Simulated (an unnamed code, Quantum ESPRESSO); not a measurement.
# Band offsets of the CuI/MgSe(110) superlattice, 5 + 5 layers, a = 5.914 Å, part 6 of 8

Aim: valence and conduction offsets of the CuI/MgSe(110) superlattice, 5 + 5 layers, a = 5.914 Å from the line-up of mean potentials.

Quantum ESPRESSO 7.5; plane-wave DFT, LDA, GBRV ultrasoft pseudopotentials; cross-check by the unnamed code with PAW datasets.

So far. Step 3 (SCF with pw.x of bulk CuI): The run needed 19 iterations to bring the estimated error under 1e-07 Ry.

## (11) Ground state of the superlattice

The superlattice gives the step of the mean potential between the two crystals; (110) layers are neutral, so no field builds up.

System of this step: CuI/MgSe(110) superlattice, 5 + 5 layers, a = 5.914 Å. The cell holds 20 atoms: 5 Cu, 5 I, 5 Mg and 5 Se. Cell: a = 5.914 Å, b = 4.182 Å, c = 20.909 Å, α = 90.0°, β = 90.0°, γ = 90.0°. Regions: CuI, 10 atoms (5 Cu and 5 I); MgSe, 10 atoms (5 Mg and 5 Se). The structure's axis is c.

ab.in reads:

```
&control
  prefix = 'ab'
  outdir = './out'
  pseudo_dir = './pseudo'
  calculation = 'scf'
  tprnfor = .true.
/
&system
  ibrav = 0
  nat = 20
  ntyp = 4
  ecutwfc = 40
  ecutrho = 200
  occupations = 'smearing'
  smearing = 'fd'
  degauss = 0.002
/
&electrons
  conv_thr = 1e-07
  mixing_beta = 0.5
  electron_maxstep = 120
/
ATOMIC_SPECIES
  Cu  63.5460  cu_lda_v1.2.uspp.F.UPF
  I   126.9045  i_lda_v1.uspp.F.UPF
  Mg  24.3050  mg_lda_v1.4.uspp.F.UPF
  Se  78.9710  se_lda_v1.uspp.F.UPF
CELL_PARAMETERS angstrom
  5.91400000000000 0.00000000000000 0.00000000000000
  0.00000000000000 4.18182950390000 0.00000000000000
  0.00000000000000 0.00000000000000 20.90914751970000
ATOMIC_POSITIONS crystal
  Cu  0.000000000000 0.000000000000 0.000000000000
  I   0.250000000000 0.500000000000 0.000000000000
  Cu  0.500000000000 0.500000000000 0.100000000000
  I   0.750000000000 0.000000000000 0.100000000000
  Cu  0.000000000000 0.000000000000 0.200000000000
  I   0.250000000000 0.500000000000 0.200000000000
  Cu  0.500000000000 0.500000000000 0.300000000000
  I   0.750000000000 0.000000000000 0.300000000000
  Cu  0.000000000000 0.000000000000 0.400000000000
  I   0.250000000000 0.500000000000 0.400000000000
  Mg  0.500000000000 0.500000000000 0.500000000000
  Se  0.750000000000 0.000000000000 0.500000000000
  Mg  0.000000000000 0.000000000000 0.600000000000
  Se  0.250000000000 0.500000000000 0.600000000000
  Mg  0.500000000000 0.500000000000 0.700000000000
  Se  0.750000000000 0.000000000000 0.700000000000
  Mg  0.000000000000 0.000000000000 0.800000000000
  Se  0.250000000000 0.500000000000 0.800000000000
  Mg  0.500000000000 0.500000000000 0.900000000000
  Se  0.750000000000 0.000000000000 0.900000000000
K_POINTS automatic
  6 8 1 0 0 0
```

Run with:

```sh
OMP_NUM_THREADS=1 mpirun -n 4 pw.x -nk 2 -in ab.in > ab.out
```

The program printed:

```text
[banner, memory and clock lines left out]
Program PWSCF v.7.5 starts

          URL

     Message from routine setup:
     using ibrav=0 with symmetry is DISCOURAGED, use correct ibrav instead

     bravais-lattice index     =            0
     lattice parameter (alat)  =      11.1758  a.u.
     unit-cell volume          =    3489.6395 (a.u.)^3
     number of atoms/cell      =           20
     number of atomic types    =            4
     number of electrons       =       210.00
     number of Kohn-Sham states=          126
     kinetic-energy cutoff     =      40.0000  Ry
     charge density cutoff     =     200.0000  Ry
     scf convergence threshold =      1.0E-07
     mixing beta               =       0.5000
     number of iterations used =            8  plain     mixing
     Exchange-correlation= SLA  PZ   NOGX NOGC
                           (   1   1   0   0   0   0   0)

     celldm(1)=  11.175840  celldm(2)=   0.000000  celldm(3)=   0.000000
     celldm(4)=   0.000000  celldm(5)=   0.000000  celldm(6)=   0.000000

     crystal axes: (cart. coord. in units of alat)
               a(1) = (   1.000000   0.000000   0.000000 )
               a(2) = (   0.000000   0.707107   0.000000 )
               a(3) = (   0.000000   0.000000   3.535534 )

     reciprocal axes: (cart. coord. in units 2 pi/alat)
               b(1) = (  1.000000  0.000000  0.000000 )
               b(2) = (  0.000000  1.414214  0.000000 )
               b(3) = (  0.000000  0.000000  0.282843 )

     PseudoPot. # 1 for Cu read from file:
     ./pseudo/cu_lda_v1.2.uspp.F.UPF
     Pseudo is Ultrasoft + core correction, Zval = 19.0
     Generated by new atomic code, or converted to UPF format
     Using radial grid of  867 points,  6 beta functions with:
                l(1) =   0
                l(2) =   0
                l(3) =   1
                l(4) =   1
                l(5) =   2
                l(6) =   2
     Q(r) pseudized with  8 coefficients,  rinner =    1.150   1.150   1.150
                                                       1.150   1.150

     PseudoPot. # 2 for I  read from file:
     ./pseudo/i_lda_v1.uspp.F.UPF
     Pseudo is Ultrasoft + core correction, Zval =  7.0
     Generated by new atomic code, or converted to UPF format
     Using radial grid of  893 points,  6 beta functions with:
                l(1) =   0
                l(2) =   0
                l(3) =   1
                l(4) =   1
                l(5) =   2
                l(6) =   2
     Q(r) pseudized with  8 coefficients,  rinner =    1.500   1.500   1.500
                                                       1.500   1.500

     PseudoPot. # 3 for Mg read from file:
     ./pseudo/mg_lda_v1.4.uspp.F.UPF
     Pseudo is Ultrasoft, Zval = 10.0
     Generated by new atomic code, or converted to UPF format
     Using radial grid of  821 points,  7 beta functions with:
                l(1) =   0
                l(2) =   0
                l(3) =   0
                l(4) =   1
                l(5) =   1
                l(6) =   2
                l(7) =   2
     Q(r) pseudized with  8 coefficients,  rinner =    1.200   1.200   1.200
                                                       1.200   1.200

     PseudoPot. # 4 for Se read from file:
     ./pseudo/se_lda_v1.uspp.F.UPF
     Pseudo is Ultrasoft + core correction, Zval =  6.0
     Generated by new atomic code, or converted to UPF format
     Using radial grid of  877 points,  6 beta functions with:
                l(1) =   0
                l(2) =   0
                l(3) =   1
                l(4) =   1
                l(5) =   2
                l(6) =   2
     Q(r) pseudized with  8 coefficients,  rinner =    1.300   1.300   1.300
                                                       1.300   1.300

     atomic species   valence    mass     pseudopotential
     Cu               19.00    63.54600     Cu( 1.00)
     I                 7.00   126.90450     I ( 1.00)
     Mg               10.00    24.30500     Mg( 1.00)
     Se                6.00    78.97100     Se( 1.00)

      2 Sym. Ops. (no inversion) found

   Cartesian axes

     site n.     atom                  positions (alat units)
         1        Cu     tau(   1) = (   0.0000000   0.0000000   0.0000000  )
         2        I      tau(   2) = (   0.2500000   0.3535534   0.0000000  )
         3        Cu     tau(   3) = (   0.5000000   0.3535534   0.3535534  )
         4        I      tau(   4) = (   0.7500000   0.0000000   0.3535534  )
         5        Cu     tau(   5) = (   0.0000000   0.0000000   0.7071068  )
         6        I      tau(   6) = (   0.2500000   0.3535534   0.7071068  )
         7        Cu     tau(   7) = (   0.5000000   0.3535534   1.0606602  )
         8        I      tau(   8) = (   0.7500000   0.0000000   1.0606602  )
         9        Cu     tau(   9) = (   0.0000000   0.0000000   1.4142136  )
        10        I      tau(  10) = (   0.2500000   0.3535534   1.4142136  )
        11        Mg     tau(  11) = (   0.5000000   0.3535534   1.7677670  )
        12        Se     tau(  12) = (   0.7500000   0.0000000   1.7677670  )
        13        Mg     tau(  13) = (   0.0000000   0.0000000   2.1213203  )
        14        Se     tau(  14) = (   0.2500000   0.3535534   2.1213203  )
        15        Mg     tau(  15) = (   0.5000000   0.3535534   2.4748737  )
        16        Se     tau(  16) = (   0.7500000   0.0000000   2.4748737  )
        17        Mg     tau(  17) = (   0.0000000   0.0000000   2.8284271  )
        18        Se     tau(  18) = (   0.2500000   0.3535534   2.8284271  )
        19        Mg     tau(  19) = (   0.5000000   0.3535534   3.1819805  )
        20        Se     tau(  20) = (   0.7500000   0.0000000   3.1819805  )

     number of k points=    20  Fermi-Dirac smearing, width (Ry)=  0.0020
                       cart. coord. in units 2pi/alat
        k(    1) = (   0.0000000   0.0000000   0.0000000), wk =   0.0416667
        k(    2) = (   0.0000000   0.1767767   0.0000000), wk =   0.0833333
        k(    3) = (   0.0000000   0.3535534   0.0000000), wk =   0.0833333
        k(    4) = (   0.0000000   0.5303301   0.0000000), wk =   0.0833333
        k(    5) = (   0.0000000  -0.7071068   0.0000000), wk =   0.0416667
        k(    6) = (   0.1666667   0.0000000   0.0000000), wk =   0.0833333
        k(    7) = (   0.1666667   0.1767767   0.0000000), wk =   0.1666667
        k(    8) = (   0.1666667   0.3535534   0.0000000), wk =   0.1666667
        k(    9) = (   0.1666667   0.5303301   0.0000000), wk =   0.1666667
        k(   10) = (   0.1666667  -0.7071068   0.0000000), wk =   0.0833333
[...]
0.9553   1.4506   1.5023   1.5197   1.5406   1.5425   1.5630   1.5672
     1.5864   1.5898   1.7045   2.0442   2.5053   2.6545   3.1653   3.2169
     3.2366   3.2877   3.2984   3.3270   3.3326   3.3504   3.4854   3.4906
     3.5117   3.5195   3.5517   3.6657   3.8563   3.9231   3.9275   3.9349
     3.9617   3.9871   4.0767   4.0928   4.1225   4.1521   4.4351   4.5408
     4.5627   4.5633   4.6490   4.6499   4.6878   4.7298   4.7546   4.7776
     4.8055   7.8631   7.8638   8.2611   8.3549   8.6204   8.8009   8.8521
     8.9396   8.9528   9.0861   9.3649   9.4850  10.1208  10.4168  10.4284
    10.5363  10.8616  10.8752  10.9521  10.9816  11.1012

          k =-0.5000 0.1768 0.0000 ( 14886 PWs)   bands (ev):

  -105.4498-105.4492-105.4091-105.1586-105.1579 -69.3387 -69.3385 -69.1786
   -69.1311 -69.1309 -63.3278 -63.3272 -63.3249 -63.3243 -63.3217 -63.3211
   -63.2863 -63.2830 -63.2823 -63.0565 -63.0565 -63.0558 -63.0557 -62.9844
   -62.9837 -36.8075 -36.8073 -36.7643 -36.7640 -36.7606 -36.7603 -36.6153
   -36.6145 -36.6135 -36.5678 -36.5675 -36.5674 -36.5673 -36.5659 -36.5657
    -8.5537  -8.5109  -8.3955  -8.3363  -8.2689  -6.8576  -6.8006  -6.7490
    -6.6579  -6.6146  -0.3015  -0.1910   0.1045   0.2375   0.3767   0.8075
     0.9265   1.3265   1.3612   1.3821   1.4301   1.4832   1.5233   1.5829
     1.5876   1.5992   1.7475   2.0122   2.5141   2.5426   3.0790   3.1592
     3.2354   3.2662   3.2958   3.3155   3.3226   3.3320   3.3549   3.3899
     3.4682   3.4983   3.5515   3.5651   3.6252   3.7359   3.7365   3.8459
     3.9161   3.9499   3.9530   3.9969   4.0720   4.1437   4.1484   4.2791
     4.3045   4.4370   4.6000   4.6327   4.6568   4.6960   4.7927   4.8397
     4.8528   8.3384   8.3479   8.6604   8.7193   8.8679   9.0190   9.2651
     9.3042   9.3820   9.4839   9.7275   9.8121  10.1297  10.4039  10.4381
    10.4776  10.5160  10.5931  10.6826  10.7388  10.9847

          k =-0.5000 0.3536 0.0000 ( 14932 PWs)   bands (ev):

  -105.4498-105.4492-105.4091-105.1586-105.1579 -69.3387 -69.3385 -69.1786
   -69.1311 -69.1309 -63.3278 -63.3272 -63.3249 -63.3243 -63.3217 -63.3212
   -63.2863 -63.2830 -63.2823 -63.0565 -63.0565 -63.0558 -63.0557 -62.9844
   -62.9837 -36.8075 -36.8073 -36.7642 -36.7640 -36.7608 -36.7606 -36.6153
   -36.6145 -36.6138 -36.5678 -36.5677 -36.5676 -36.5674 -36.5659 -36.5657
    -8.4692  -8.4288  -8.3088  -8.2548  -8.1859  -6.7837  -6.7255  -6.6793
    -6.5842  -6.5439  -0.1283  -0.0209   0.0297   0.1480   0.2525   0.6348
     0.6406   0.9517   1.0813   1.2507   1.3185   1.5074   1.5260   1.5516
     1.5961   1.6933   1.7609   1.8198   2.2635   2.3927   2.8247   2.8279
     2.9683   3.1134   3.2289   3.2405   3.2676   3.2815   3.3089   3.3171
     3.3276   3.3458   3.4725   3.5376   3.5843   3.5989   3.6351   3.6495
     3.7404   3.7803   3.8164   3.8539   3.8948   3.9554   3.9583   4.1400
     4.2071   4.2754   4.3938   4.4842   4.6462   4.6776   4.7006   4.7985
     4.8238   8.5040   8.6280   8.9691   9.0680   9.1674   9.3617   9.5672
     9.5891   9.7634   9.7948  10.1547  10.1855  10.3048  10.3880  10.5515
    10.5892  10.6699  10.6833  10.7840  10.8809  11.2092

          k =-0.5000 0.5303 0.0000 ( 14928 PWs)   bands (ev):

  -105.4498-105.4492-105.4091-105.1586-105.1579 -69.3387 -69.3385 -69.1786
   -69.1311 -69.1309 -63.3278 -63.3272 -63.3249 -63.3243 -63.3218 -63.3212
   -63.2864 -63.2830 -63.2823 -63.0566 -63.0565 -63.0559 -63.0557 -62.9844
   -62.9837 -36.8075 -36.8073 -36.7642 -36.7640 -36.7611 -36.7609 -36.6153
   -36.6145 -36.6141 -36.5680 -36.5679 -36.5677 -36.5673 -36.5659 -36.5657
    -8.3803  -8.3425  -8.2175  -8.1691  -8.0989  -6.7063  -6.6469  -6.6066
    -6.5072  -6.4699  -0.2741  -0.2543  -0.0634   0.0151   0.1438   0.4659
     0.6091   0.8129   1.0600   1.1740   1.3184   1.4057   1.4692   1.5353
     1.5498   1.5584   1.5835   1.8032   2.1011   2.2968   2.5297   2.6034
     2.7887   3.1060   3.1367   3.2303   3.2634   3.2724   3.2823   3.3021
     3.3253   3.3513   3.4026   3.4997   3.5096   3.5335   3.5398   3.5608
     3.6135   3.6188   3.6420   3.7468   3.7862   3.8242   3.8927   4.0862
     4.0920   4.2754   4.3296   4.3466   4.4203   4.6194   4.6628   4.7108
     4.7719   8.0855   8.1683   8.8622   9.1944   9.2108   9.2536   9.5088
     9.6004   9.7798   9.8560  10.2930  10.3131  10.3483  10.3796  10.5845
    10.6150  10.7647  10.8643  10.8798  10.9728  11.1840

          k =-0.5000-0.7071 0.0000 ( 14928 PWs)   bands (ev):

  -105.4498-105.4492-105.4091-105.1586-105.1579 -69.3387 -69.3385 -69.1786
   -69.1311 -69.1309 -63.3277 -63.3272 -63.3249 -63.3243 -63.3218 -63.3213
   -63.2864 -63.2830 -63.2823 -63.0566 -63.0565 -63.0559 -63.0557 -62.9844
   -62.9837 -36.8075 -36.8073 -36.7642 -36.7640 -36.7613 -36.7610 -36.6153
   -36.6145 -36.6142 -36.5682 -36.5680 -36.5677 -36.5673 -36.5659 -36.5657
    -8.3421  -8.3054  -8.1781  -8.1323  -8.0614  -6.6732  -6.6132  -6.5755
    -6.4741  -6.4383  -0.4286  -0.4032  -0.1576  -0.1097   0.0660   0.5230
     0.7633   0.8091   1.0568   1.1264   1.2918   1.3115   1.3917   1.4384
     1.4958   1.5511   1.5972   1.7384   2.0781   2.3073   2.4790   2.7032
     2.7796   2.9464   3.1980   3.2591   3.2804   3.2826   3.2852   3.3207
     3.3386   3.3387   3.3405   3.3414   3.4258   3.4438   3.4899   3.5632
     3.5726   3.5892   3.5940   3.6312   3.8012   3.8375   3.9113   4.0132
     4.1820   4.2013   4.2297   4.2858   4.4052   4.5495   4.5642   4.7284
     4.7777   7.8848   7.9682   8.8018   9.1856   9.2072   9.2210   9.4882
     9.6410   9.8467  10.0413  10.0894  10.1881  10.2303  10.2592  10.4187
    10.5543  10.8301  10.8800  10.9500  11.0474  11.0553

     the Fermi energy is     6.0366 ev

!    total energy              =   -3183.39008093 Ry
     estimated scf accuracy    <       0.00000003 Ry
     smearing contrib. (-TS)   =      -0.00000000 Ry
     internal energy E=F+TS    =   -3183.39008093 Ry

     The total energy is F=E-TS. E is the sum of the following terms:
     one-electron contribution =   -3240.73822900 Ry
     hartree contribution      =    1665.81169574 Ry
     xc contribution           =    -658.01380013 Ry
     ewald contribution        =    -950.44974754 Ry

     convergence has been achieved in  25 iterations

     Forces acting on atoms (cartesian axes, Ry/au):

     atom    1 type  1   force =    -0.02027174    0.00000000   -0.02489497
     atom    2 type  2   force =    -0.03069055    0.00000000    0.04445645
     atom    3 type  1   force =     0.00215791    0.00000000    0.00128093
     atom    4 type  2   force =     0.00226837    0.00000000   -0.00094739
     atom    5 type  1   force =    -0.00086944    0.00000000   -0.00003189
     atom    6 type  2   force =     0.00006846    0.00000000   -0.00000404
     atom    7 type  1   force =     0.00221433    0.00000000   -0.00123916
     atom    8 type  2   force =     0.00226951    0.00000000    0.00093600
     atom    9 type  1   force =    -0.02027119    0.00000000    0.02499897
     atom   10 type  2   force =    -0.03069180    0.00000000   -0.04447279
     atom   11 type  3   force =     0.03867499    0.00000000    0.04731047
     atom   12 type  4   force =     0.01090517    0.00000000   -0.02672311
     atom   13 type  3   force =    -0.00251696    0.00000000   -0.00162574
     atom   14 type  4   force =    -0.00108068    0.00000000   -0.00246631
     atom   15 type  3   force =     0.00200418    0.00000000   -0.00003396
     atom   16 type  4   force =    -0.00017911    0.00000000    0.00000427
     atom   17 type  3   force =    -0.00250618    0.00000000    0.00157707
     atom   18 type  4   force =    -0.00108013    0.00000000    0.00247018
     atom   19 type  3   force =     0.03868941    0.00000000   -0.04730895
     atom   20 type  4   force =     0.01090546    0.00000000    0.02671395

     Total force =     0.130772     Total SCF correction =     0.000492

     XML data file, charge density, pseudopotentials, collected wavefunctions

```

Numbers from this step:

| Property | Result |
| --- | --- |
| free energy | -43312.2285 eV |
| Fermi energy | 6.037 eV |

The run needed 25 iterations to bring the estimated error under 1e-07 Ry; the largest force on any atom, held or free, is 1.57 eV/Å.

## (12) Potential by pp.x of the superlattice

ab.pot.in reads:

```
&inputpp
  prefix = 'ab'
  outdir = './out'
  filplot = 'ab.pot.dat'
  plot_num = 11
/
```

Run with:

```sh
OMP_NUM_THREADS=1 mpirun -n 4 pp.x -in ab.pot.in > ab.pot.out
```

The program printed:

```text
[banner, memory and clock lines left out]
Program POST-PROC v.7.5 starts

          URL

     ./out/ab.save/

     IMPORTANT: XC functional enforced from input :
     Exchange-correlation= PZ
                           (   1   1   0   0   0   0   0)
     Any further DFT definition will be discarded
     Please, verify this is what you really want

     Check: negative core charge=   -0.000002

     Calling punch_plot, plot_num =  11
     Writing data to file  ab.pot.dat
     Message from routine chdens:
     namelist plot not found or invalid, exiting
```

Electrostatic potential energy in the ca plane at fractional y = 0.000, with atoms of Cu and I and Se and Mg within 0.2 Å of it. With pseudopotentials it is smooth inside the atoms' cores, unlike the true potential.

Ten even steps from '0' (-96 eV) to '9' (4 eV), each cell a mean:
```
99961048998899840169999999742589999998633789
68987689875578986689987789877889877899877899
26899999731137999999831379999998621589999998
04899999610016999999600058999998300179999997
15899999720026999999720169999998510389999998
47999999853358999999864689999999855799999999
89999999988889999999998999999999999999999999
99999999999999999999999999999999999999999999
99999999999999999999999999999999999999999999
99999999999999999999999999999999999999999999
99999999999999999999999999999999999999999999
99999999999999999999999999999999999999999999
99999999999999999999999999999999999999999999
99998889999999988899999999988899999999888899
99973268999999862379999999854689999998755789
99950028999999820059999999720479999998511689
```
Columns run along c (16.0 Å, from fractional 0.12 to 0.88 of the cell; values clipped at the 3rd and 97th percentile), rows up along a (5.9 Å). Atoms in or near the plane, at fractional coordinates: Cu at (0.20, 0.00), I at (0.30, 0.75), Cu at (0.40, 0.00), Se at (0.50, 0.75), Mg at (0.60, 0.00), Se at (0.70, 0.75), Mg at (0.80, 0.00).

[end of part 6 of 8]

[Logs are printed without paths, hosts, clocks, repeated set-up lines and the standing remarks that a program may print on its own settings, such as how far it seeks lower states.]

[Hosts, paths, dates, database ids (printed as entryN), source tags and the programs' standing remarks are cut or masked in the printed files.]

[Maps of the electrostatic potential energy from the unnamed code leave out the sawtooth potential of an applied field or a dipole correction, so their vacuum need not be flat; planar profiles and work functions include it.]
